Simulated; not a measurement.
**The 3-layer 1T-ZrS2 (AA) between two gates**

Aim: screening and gap of the neutral 3-layer 1T-ZrS2 (AA) between oppositely charged gates.

Calculated with an electronic-structure code; plane-wave DFT, r2SCAN-D4, built-in PAW, in the first sound run; inputs show where later runs differ.

### 1. The structure

The cell holds 9 atoms: 6 S and 3 Zr. Its edges and angles: a = 3.680 Å, b = 3.680 Å, c = 33.452 Å, α = 90.0°, β = 90.0°, γ = 120.0°. Regions: layer 1: 1T-ZrS2, 3 atoms (2 S and 1 Zr); layer 2: 1T-ZrS2, 3 atoms (2 S and 1 Zr); layer 3: 1T-ZrS2, 3 atoms (2 S and 1 Zr). Vacuum lies along c.

### 2. Relaxation

The starting cell is a guess, so the in-plane lattice and the atoms are relaxed first, with the slab cut off from its images along the normal. The program lengthens the vector along the normal by itself, so c and the volume that it reports differ from the typed ones.

Contents of input.yaml:

```yaml
crystal:
  lattice:
    - [3.68, 0.0, 0.0]
    - [-1.84, 3.1869734859, 0.0]
    - [0.0, 0.0, 33.4524123905]
  atoms:
    - { symbol: S, position: [0.6666666667, 0.3333333333, 0.2690388931] }
    - { symbol: Zr, position: [0.0, 0.0, 0.3161327184] }
    - { symbol: S, position: [0.3333333333, 0.6666666667, 0.3632265437] }
    - { symbol: S, position: [0.6666666667, 0.3333333333, 0.4529061747] }
    - { symbol: Zr, position: [0.0, 0.0, 0.5] }
    - { symbol: S, position: [0.3333333333, 0.6666666667, 0.5470938253] }
    - { symbol: S, position: [0.6666666667, 0.3333333333, 0.6367734563] }
    - { symbol: Zr, position: [0.0, 0.0, 0.6838672816] }
    - { symbol: S, position: [0.3333333333, 0.6666666667, 0.7309611069] }
  periodic: [true, true, false]
kpoints:
  mp_grid: { grid: [12, 12, 1] }
hamiltonian:
  xc: r2scan
  dispersion: d4
scf:
  occupations: { method: fermi_dirac, width: 0.05 }
  convergence: { dr2_threshold: 1.0e-09 }
relax:
  f_tol: 0.004
  max_steps: 90
  cell: {}
output:
  write_potential: true
  write_density: true
  volumetric_format: npy
```

Command:

```bash
> dft run input.yaml --threads 8 --pin off --max-ram 12288MiB --backend cpu --events-out ev --progress --plain --runs-dir out
```

Numbers of over 12 decimals in the logs are rounded to 6 here.

What it wrote:

```text
Warning: crystal.periodic: the lattice vector that does not repeat stood 0.000° off the slab's normal, 33.452 Å along it as the deck builds it. The run solves the slab on a vector along the normal, 54.705 Å long, with every atom where it was (on the deck's vector they left 18.00 Å outside them, and the widest stretch free of ions among them is 3.00 Å). A fractional position that the run reports is one of the run's ce [...]
Warning: relax.cell: scf.convergence.dr2_threshold = 1e-9 eV is looser than the 1.38926344034e-10 eV advised for a relaxation that steers and ends on the stress (1e-10 eV for each atom of the cell: 9, times the square of relax.cell.stress_2d_tol = 0.05 N/m over 25.5 Å (the atoms' height at the walk's start and 5 Å past either face), 1.964e-2 GPa, over a crystal's default 0.05). What an SCF threshold leaves in a stress goes as its square root, and in the free energy as the threshold itself, and one threshold admits the most on a small cell: [figures from the program's tests cut] Set scf.convergence.dr2_threshold to 1.38926344034e-10 eV or tighter. [rest of the remark cut]
crystal.periodic: the lattice vector that does not repeat stood 0.000° off the slab's normal, 33.452 Å along it as the deck builds it. The run solves the slab on a vector along the normal, 54.705 Å long, with every atom where it was (on the deck's vector they left 18.00 Å outside them, and the widest stretch free of ions among them is 3.00 Å). A fractional position that the run reports is one of the run's cell, which [...]
Engine: dft, aarch64-unknown-linux-gnu
Pseudopotentials: kind: paw
Pseudopotential: S, paw, valence charge 6, recommended cutoff 500 eV (meta_gga), S.paw
Pseudopotential: Zr, paw, valence charge 12, recommended cutoff 500 eV (meta_gga), Zr.paw
Functional definition: r2SCAN
  parameter k0 = 0.174
  parameter k1 = 0.065
  parameter a1 = 4.9479
  exchange = r2scan_x(k0 = k0, k1 = k1, a1 = a1)
  correlation = r2scan_c
Crystal: 9 atoms, lattice volume = 641.582 Å³
Basis set: ecut = 500 eV, 16387 PW (Γ), exchange–correlation on 108×108×1600 points (64 copies of the dense FFT grid, shifted against one another)
Bands: 45, of which v1, the nominal top of the filled ones, is band 36 counted from 1 (35 counted from 0)
Symmetry: 12 space group operations
Space group: P-3m1 (ITA 164), of the structure as read, at distance tolerance 8.6e-5 Å
k-points: 19 of 144
Non-local potential: S, projectors of the file, l = 0: 2, l = 1: 2, l = 2: 2
Non-local potential: Zr, projectors of the file, l = 0: 3, l = 1: 2, l = 2: 2, l = 3: 2
PAW form: soft (Blöchl's): semilocal exchange-correlation on the pseudo side does not see the compensation charge
PAW frozen core: S, regenerated for the run's functional (the file was generated under x = pbe(κ = 0.804, μ = 0.219515), c = pbe(β = 0.066725))
PAW frozen core: Zr, regenerated for the run's functional (the file was generated under x = pbe(κ = 0.804, μ = 0.219515), c = pbe(β = 0.066725))
PAW one-centre angular grid: S, 302 points (default); XC on 160 Gauss nodes
PAW one-centre angular grid: Zr, 590 points (default); XC on 160 Gauss nodes
Initial density: superposition of atomic densities (neutral atoms: chi_scale 0, normalization atom), corrected by the library's trained network
Initial wavefunctions: pseudopotential atomic-orbital guess
Functional: x = r2scan, c = r2scan; τ floored in thin density (d = 2e-4 eV/Å³)
SCF iter   1: F=—  HF=-18036.207696 eV  |F-HF|=—  |Δ(HF+E_count)|=         —  Δρ=4.65e-3  dr2=3.57e-1  dr2_τ=9.17e-2  ethr=1.77e-3  ⟨swp⟩=10.0  Hψ=5023  notcnv=0  defer=5
preconditioner: auto → Resta (q_TF=auto, 1.895 Å⁻¹)  ε∞=2.8  [insulator: Δε(μ)=1.151 eV  Ē_g=7.576 eV  σ=0.050 eV  W_gap=1.00  n_scr=32 (ndim 8)  ℏωp=10.2 eV  f_vac=0.653  D(μ)=0.00/eV (n_scr^D=0)  ε∞_Penn≈2.8  vacuum switching on, ρ_ref=4.2e-3 e/Å³]
SCF iter   2: F=—  HF=-18036.227172 eV  |F-HF|=—  |Δ(HF+E_count)|=   1.95e-2  Δρ=2.27e-3  dr2=4.09e-2  dr2_τ=1.22e-2  ethr=4.96e-4  ⟨swp⟩=4.6  Hψ=1997  notcnv=0  defer=47
SCF iter   3: F=—  HF=-18036.224818 eV  |F-HF|=—  |Δ(HF+E_count)|=   2.35e-3  Δρ=1.16e-3  dr2=8.53e-3  dr2_τ=3.14e-4  ethr=5.68e-5  ⟨swp⟩=3.0  Hψ=1551  notcnv=0  defer=47
SCF iter   4: F=—  HF=-18036.226006 eV  |F-HF|=—  |Δ(HF+E_count)|=   1.19e-3  Δρ=4.89e-4  dr2=6.43e-3  dr2_τ=1.13e-4  ethr=1.18e-5  ⟨swp⟩=3.2  Hψ=1456  notcnv=0  defer=47
SCF iter   5: F=—  HF=-18036.225561 eV  |F-HF|=—  |Δ(HF+E_count)|=   4.44e-4  Δρ=1.19e-4  dr2=1.01e-4  dr2_τ=9.83e-6  ethr=8.93e-6  ⟨swp⟩=2.2  Hψ=1114  notcnv=0  defer=47
SCF iter   6: F=—  HF=-18036.225672 eV  |F-HF|=—  |Δ(HF+E_count)|=   1.11e-4  Δρ=5.51e-5  dr2=2.16e-5  dr2_τ=2.05e-6  ethr=1.40e-7  ⟨swp⟩=3.1  Hψ=1755  notcnv=0  defer=47
SCF iter   7: F=—  HF=-18036.225686 eV  |F-HF|=—  |Δ(HF+E_count)|=   1.33e-5  Δρ=3.06e-5  dr2=1.47e-5  dr2_τ=1.31e-6  ethr=3.00e-8  ⟨swp⟩=3.0  Hψ=1770  notcnv=0  defer=47
SCF iter   8: F=—  HF=-18036.225686 eV  |F-HF|=—  |Δ(HF+E_count)|=   2.42e-7  Δρ=1.50e-5  dr2=2.35e-6  dr2_τ=1.29e-7  ethr=2.04e-8  ⟨swp⟩=2.7  Hψ=1292  notcnv=0  defer=47
SCF iter   9: F=—  HF=-18036.225618 eV  |F-HF|=—  |Δ(HF+E_count)|=   6.82e-5  Δρ=6.38e-6  dr2=3.42e-7  dr2_τ=2.58e-8  ethr=3.26e-9  ⟨swp⟩=2.8  Hψ=1646  notcnv=0  defer=47
SCF iter  10: F=—  HF=-18036.225618 eV  |F-HF|=—  |Δ(HF+E_count)|=   2.65e-8  Δρ=2.61e-6  dr2=6.56e-8  dr2_τ=6.77e-9  ethr=4.76e-10  ⟨swp⟩=3.3  Hψ=1757  notcnv=0  defer=47
SCF iter  11: F=—  HF=-18036.225618 eV  |F-HF|=—  |Δ(HF+E_count)|=   1.06e-8  Δρ=6.52e-7  dr2=3.59e-9  dr2_τ=5.53e-10  ethr=9.11e-11  ⟨swp⟩=3.0  Hψ=1594  notcnv=0  defer=47
SCF iter  12: F=-18036.225618 eV  HF=-18036.225618 eV  |F-HF|=4.04e-10  |Δ(HF+E_count)|=  6.44e-10  Δρ=8.82e-8  dr2=1.25e-10  dr2_τ=1.64e-11  ethr=1.39e-12  ⟨swp⟩=11.9  Hψ=7064  notcnv=0
SCF 1 converged in 12 iterations: F = -18036.225618 eV  dr2 = 1.25e-10
  greatest PAW one-centre occupation: 0.988 electrons in one spin orbital (limit 2), on the Zr atom at site 4 (counted from 0), in its partial waves of l = 0
relax step   1: F+E_penalty+E_count = -18036.22561765 eV  Δ(F+E_penalty+E_count) = +0.000e0 eV  max|allowed force component| = 1.497e0 eV/Å  Δτ_max = 0.0000 Å  P = -8.935 N/m  Ω = 641.582 Å³  fix = [c, alpha, beta]  reactions: c +0.000 N/m  (12 SCF iters, accepted)
Crystal: 9 atoms, lattice volume = 636.076 Å³
Basis set: ecut = 500 eV, 16291 PW (Γ), exchange–correlation on 108×108×1600 points (64 copies of the dense FFT grid, shifted against one another)
Initial density: handed on by an earlier stage of this run
Initial wavefunctions: those handed on with the density
[...]
SCF iter   9: F=—  HF=-18036.848209 eV  |F-HF|=—  |Δ(HF+E_count)|=   3.97e-7  Δρ=3.70e-6  dr2=2.43e-7  dr2_τ=2.10e-8  ethr=1.04e-9  ⟨swp⟩=3.1  Hψ=1816  notcnv=0  defer=7
SCF iter  10: F=—  HF=-18036.848210 eV  |F-HF|=—  |Δ(HF+E_count)|=   1.19e-7  Δρ=1.44e-6  dr2=3.68e-8  dr2_τ=4.38e-10  ethr=3.38e-10  ⟨swp⟩=2.6  Hψ=1361  notcnv=0  defer=7
SCF iter  11: F=—  HF=-18036.848210 eV  |F-HF|=—  |Δ(HF+E_count)|=   5.38e-8  Δρ=4.05e-7  dr2=2.95e-9  dr2_τ=6.76e-11  ethr=5.11e-11  ⟨swp⟩=3.3  Hψ=1735  notcnv=0  defer=7
SCF iter  12: F=-18036.848210 eV  HF=-18036.848210 eV  |F-HF|=2.07e-10  |Δ(HF+E_count)|=   4.85e-9  Δρ=1.49e-7  dr2=5.62e-10  dr2_τ=1.81e-11  ethr=1.39e-12  ⟨swp⟩=11.8  Hψ=6866  notcnv=0
SCF 3 converged in 12 iterations: F = -18036.848210 eV  dr2 = 5.62e-10
  greatest PAW one-centre occupation: 0.988 electrons in one spin orbital (limit 2), on the Zr atom at site 7 (counted from 0), in its partial waves of l = 1
relax step   3: F+E_penalty+E_count = -18036.84820958 eV  Δ(F+E_penalty+E_count) = -1.781e-1 eV  max|allowed force component| = 6.862e-2 eV/Å  Δτ_max = 0.1912 Å  P = -0.987 N/m  Ω = 644.222 Å³  energy of the carried Pulay correction = -2.019e-4 eV  fix = [c, alpha, beta]  reactions: c -0.000 N/m  (12 SCF iters, accepted)
[...]
relax step   4: F+E_penalty+E_count = -18036.85216420 eV  Δ(F+E_penalty+E_count) = -3.955e-3 eV  max|allowed force component| = 2.368e-2 eV/Å  Δτ_max = 0.0796 Å  P = -0.068 N/m  Ω = 641.963 Å³  energy of the carried Pulay correction = -2.924e-5 eV  fix = [c, alpha, beta]  reactions: c -0.000 N/m  (11 SCF iters, accepted)
[...]
relax step   5: F+E_penalty+E_count = -18036.85223157 eV  Δ(F+E_penalty+E_count) = -6.737e-5 eV  max|allowed force component| = 1.725e-3 eV/Å  Δτ_max = 0.0024 Å  P = +0.016 N/m  Ω = 642.130 Å³  energy of the carried Pulay correction = -4.198e-5 eV  fix = [c, alpha, beta]  reactions: c +0.000 N/m  (7 SCF iters, accepted)
Initial wavefunctions: pseudopotential atomic-orbital guess (no wavefunctions were taken with the density)
iter 1 solved again at ethr=4.37e-8 eV; its pass at ethr=3.10e-3 eV (dr2=3.15e-5 eV) is discarded
SCF iter   1: F=—  HF=-18036.852322 eV  |F-HF|=—  |Δ(HF+E_count)|=         —  Δρ=1.89e-6  dr2=2.53e-9  dr2_τ=3.46e-9  ethr=4.37e-8  ⟨swp⟩=6.9  Hψ=9671  notcnv=0
eigensolver tolerance schedule: the retry pair's looser diagonalisation over-reported the residual by 12442.13 of it (diagonalisation noise at 0.21 of the residual, at the tolerance the schedule requests for it); recorded, not acted on — ethr = c·dr2/N_el stays at c = 1.0e-1
preconditioner: auto → Resta (q_TF=auto, 1.895 Å⁻¹)  ε∞=2.7  [insulator: Δε(μ)=1.467 eV  Ē_g=7.703 eV  σ=0.050 eV  W_gap=1.00  n_scr=32 (ndim 8)  ℏωp=10.2 eV  f_vac=0.666  D(μ)=0.00/eV (n_scr^D=0)  ε∞_Penn≈2.7  vacuum switching on, ρ_ref=4.3e-3 e/Å³]
SCF iter   2: F=—  HF=-18036.852262 eV  |F-HF|=—  |Δ(HF+E_count)|=   5.94e-5  Δρ=9.98e-7  dr2=2.14e-9  dr2_τ=1.12e-9  ethr=3.51e-12  ⟨swp⟩=6.6  Hψ=3795  notcnv=0
SCF iter   3: F=-18036.852267 eV  HF=-18036.852265 eV  |F-HF|=2.40e-6  |Δ(HF+E_count)|=   2.48e-6  Δρ=6.95e-7  dr2=2.85e-10  dr2_τ=4.51e-10  ethr=1.39e-12  ⟨swp⟩=15.1  Hψ=8345  notcnv=0
SCF 6 converged in 3 iterations: F = -18036.852267 eV  dr2 = 2.85e-10
relax step   6: F+E_penalty+E_count = -18036.85226704 eV  Δ(F+E_penalty+E_count) = -3.548e-5 eV  max|allowed force component| = 1.722e-3 eV/Å  Δτ_max = 0.0000 Å  P = +0.014 N/m  Ω = 642.130 Å³  fix = [c, alpha, beta]  reactions: c +0.000 N/m  stress off target by 1.43e-2 N/m on what of the cell is left free  SCF on the basis re-selected at this cell (its energy is not comparable with the rows above)  (3 SCF iters)
basis re-selected at this cell: Δ(F+E_penalty+E_count) = -3.548e-5 eV, ΔP = -0.002 N/m vs the last step (what re-selecting the basis moved, of the pressure what is left beyond the Pulay correction that the steps carried, after the strain that the cell walked since its last selection, with what the two solves' SCF thresholds leave and, on support functions, any second-order correction that the steps lacked; it is no m [...]
WARN: The output density's exchange-correlation potential varies sharply where the density is thin. Do not read a vacuum level from v_tot or v_xc, or from such a field of the output density. On a cell that repeats whose density bears no net charge and no dipole along the vacuum's axis use v_es (v_loc + v_h of the components); under efield.dipole_correction with no amplitude use v_es + v_field, which holds any externa [...]
SCF converged after 3 iterations
Free energy (F): -18036.852267 eV
Harris-Foulkes:  -18036.852265 eV  (|F-HF|=2.40e-6)
Internal energy: -18036.852267 eV  (E = F + TS)
E sigma→0 (E₀):  -18036.852267 eV
Entropy (-TS):   -0.000000 eV (-0.000 meV/atom)
Fermi energy:    -6.023329 eV
--- Per-component energies (eV) ---
  E_band       = -1515.919081
  E_kinetic    = 1635.842645
  E_local      = -320689.344793  (includes V_loc(G=0)·N_el)
  E_nonlocal   = 400.509809
  E_hartree    = 159272.911062
  E_xc         = -1020.595477
  E_vxc        = -1203.508341  (∫ρ·V_xc dr)
  E_paw        = -12566.943309  (= ΣΔE_a)
  E_vpaw       = -269.136888  (= ΣTr[D̂ρ^β])
  E_aug_tail   = 0.000033  (compensation charges beyond the density's cutoff)
  E_vtau       = 63.894436  (kinetic-family band-sum trace: ∫τ·v_τ [+ j·A + Jᵃ·Aᵃ] dr)
  E_ewald      = 154932.693817
  E_disp       = -0.773229  (pairwise vdW)
  E_core_change = -1.152825  (= ΣΔE_core)
  E_smearing   = -0.000000  (= −TS)
  E_closure    = 0.000000  (closes the sum)
  Σ components = -18036.852267   (vs F -18036.852267, Δ=0.00e0)
--- Forces (eV/Å), atoms counted from 1 ---
  atom   1  S      0.00000000     0.00000000    -0.00144764
  atom   2  Zr    -0.00000000    -0.00000000     0.00074465
  atom   3  S      0.00000000    -0.00000000     0.00114043
  atom   4  S      0.00000000     0.00000000    -0.00172175
  atom   5  Zr    -0.00000000    -0.00000000     0.00000000
  atom   6  S      0.00000000    -0.00000000     0.00172175
  atom   7  S      0.00000000     0.00000000    -0.00114043
  atom   8  Zr     0.00000000     0.00000000    -0.00074465
  atom   9  S      0.00000000    -0.00000000     0.00144764
  max |Σ_I F_I| component: 2.78e-17 eV/Å
--- 2D stress c σ (N/m, compression-positive) ---
        0.014336      -0.000000      -0.000000
        0.000000       0.014336       0.000000
       -0.000000       0.000000       0.000000
  P = ½ c Tr σ = 0.0143 N/m
--- Band table (eV; the first three rows and the last of 19) ---
  k-point 0: bands = [... 32 lower, -6.8136, -6.8136, -6.7774, -6.7774, -4.7837, -4.7837, -4.7704, -4.7704, ... 5 higher]
  k-point 1: bands = [... 32 lower, -7.0616, -7.0030, -6.9590, -6.8262, -4.7177, -4.6977, -4.6811, -4.5449, ... 5 higher]
  k-point 2: bands = [... 32 lower, -7.3631, -7.3105, -7.1157, -6.7990, -4.7459, -4.7267, -4.7065, -4.0442, ... 5 higher]
  k-point 18: bands = [... 32 lower, -8.5008, -8.5008, -8.3414, -8.1773, -4.0894, -4.0430, -4.0057, -3.3269, ... 5 higher]
  the weakly bound empty levels are not read free of the cell's end (no_gap_told)
--- Relaxed structure (5 steps of the walk, 5 accepted, 1 SCFs on fresh bases) ---
  F+E_penalty+E_count = -18036.85226704 eV   max|allowed force component| = 1.722e-3 eV/Å   (the final SCF, on the basis selected at the relaxed cell)
  cell:  # Å, volume = 642.1297 Å³
    - [3.681571, 0.0, 0]
    - [-1.840786, 3.188334, 0]
    - [0, 0, 54.704825]
  atoms:
    - { symbol: S, position: [0.666667, 0.333333, 0.170863] }
    - { symbol: Zr, position: [0, 0, 0.197148] }
    - { symbol: S, position: [0.333333, 0.666667, 0.223442] }
    - { symbol: S, position: [0.666667, 0.333333, 0.279472] }
    - { symbol: Zr, position: [0, 0, 0.305754] }
    - { symbol: S, position: [0.333333, 0.666667, 0.332035] }
    - { symbol: S, position: [0.666667, 0.333333, 0.388066] }
    - { symbol: Zr, position: [0, 0, 0.414359] }
    - { symbol: S, position: [0.333333, 0.666667, 0.440644] }
```

Run time: 62 s. Hardware: 8 threads of Arm Neoverse V2, shared host; peak memory 3.3 GiB.

Step by step:

```csv
step,energy less that of the first step (eV),largest force component (eV/Å),volume (Å³)
1,0.0000,1.4967,641.58
2,-0.4445,0.8439,636.08
3,-0.6226,0.0686,644.22
4,-0.6265,0.0237,641.96
5,-0.6266,0.0017,642.13
6*,-0.6266,0.0017,642.13
```

Relaxation steps marked * repeat the geometry before them on a plane-wave basis chosen anew for their cell, so energy and pressure can jump there.

The run keeps the 12 symmetry operations that it works with, so distortions that break them were not tested.

```csv
cell as run,before,after,change
a (Å),3.680,3.682,+0.0 %
b (Å),3.680,3.682,+0.0 %
```

The atoms that moved most (Å, along periodic axes as changes of fractional coordinates times the final cell, across vacuum about the mean position):

```csv
atom,dx,dy,dz,length
S1,0.000,0.000,0.347,0.347
S9,0.000,0.000,-0.347,0.347
Zr8,0.000,0.000,-0.210,0.210
Zr2,0.000,0.000,0.210,0.210
S4,0.000,0.000,0.138,0.138
S6,0.000,0.000,-0.138,0.138
S3,0.000,0.000,0.073,0.073
S7,0.000,0.000,-0.073,0.073
```

The relaxed structure:

```cif
data_structure
_symmetry_space_group_name_H-M 'P 1'
_symmetry_Int_Tables_number 1
_cell_length_a 3.6816
_cell_length_b 3.6816
_cell_length_c 54.7048
_cell_angle_alpha 90.000
_cell_angle_beta 90.000
_cell_angle_gamma 120.000
_cell_volume 642.13
loop_
_atom_site_label
_atom_site_type_symbol
_atom_site_fract_x
_atom_site_fract_y
_atom_site_fract_z
_atom_site_occupancy
S1 S 0.66667 0.33333 0.17086 1
Zr2 Zr 0.00000 0.00000 0.19715 1
S3 S 0.33333 0.66667 0.22344 1
S4 S 0.66667 0.33333 0.27947 1
Zr5 Zr 0.00000 0.00000 0.30575 1
S6 S 0.33333 0.66667 0.33204 1
S7 S 0.66667 0.33333 0.38807 1
Zr8 Zr 0.00000 0.00000 0.41436 1
S9 S 0.33333 0.66667 0.44064 1
```

The lattice constant a goes from 3.680 to 3.682 Å.

(Part 1 of 3 ends here.)

[Logs are printed without paths, hosts, clocks, repeated set-up lines and the standing remarks that a program may print on its own settings, such as how far it seeks lower states.]

[Hosts, paths, dates, database ids (printed as entryN), source tags and the programs' standing remarks are cut or masked in the printed files.]

[Maps of the electrostatic potential energy from the program leave out the sawtooth potential of an applied field or a dipole correction, so their vacuum need not be flat; planar profiles and work functions include it.]
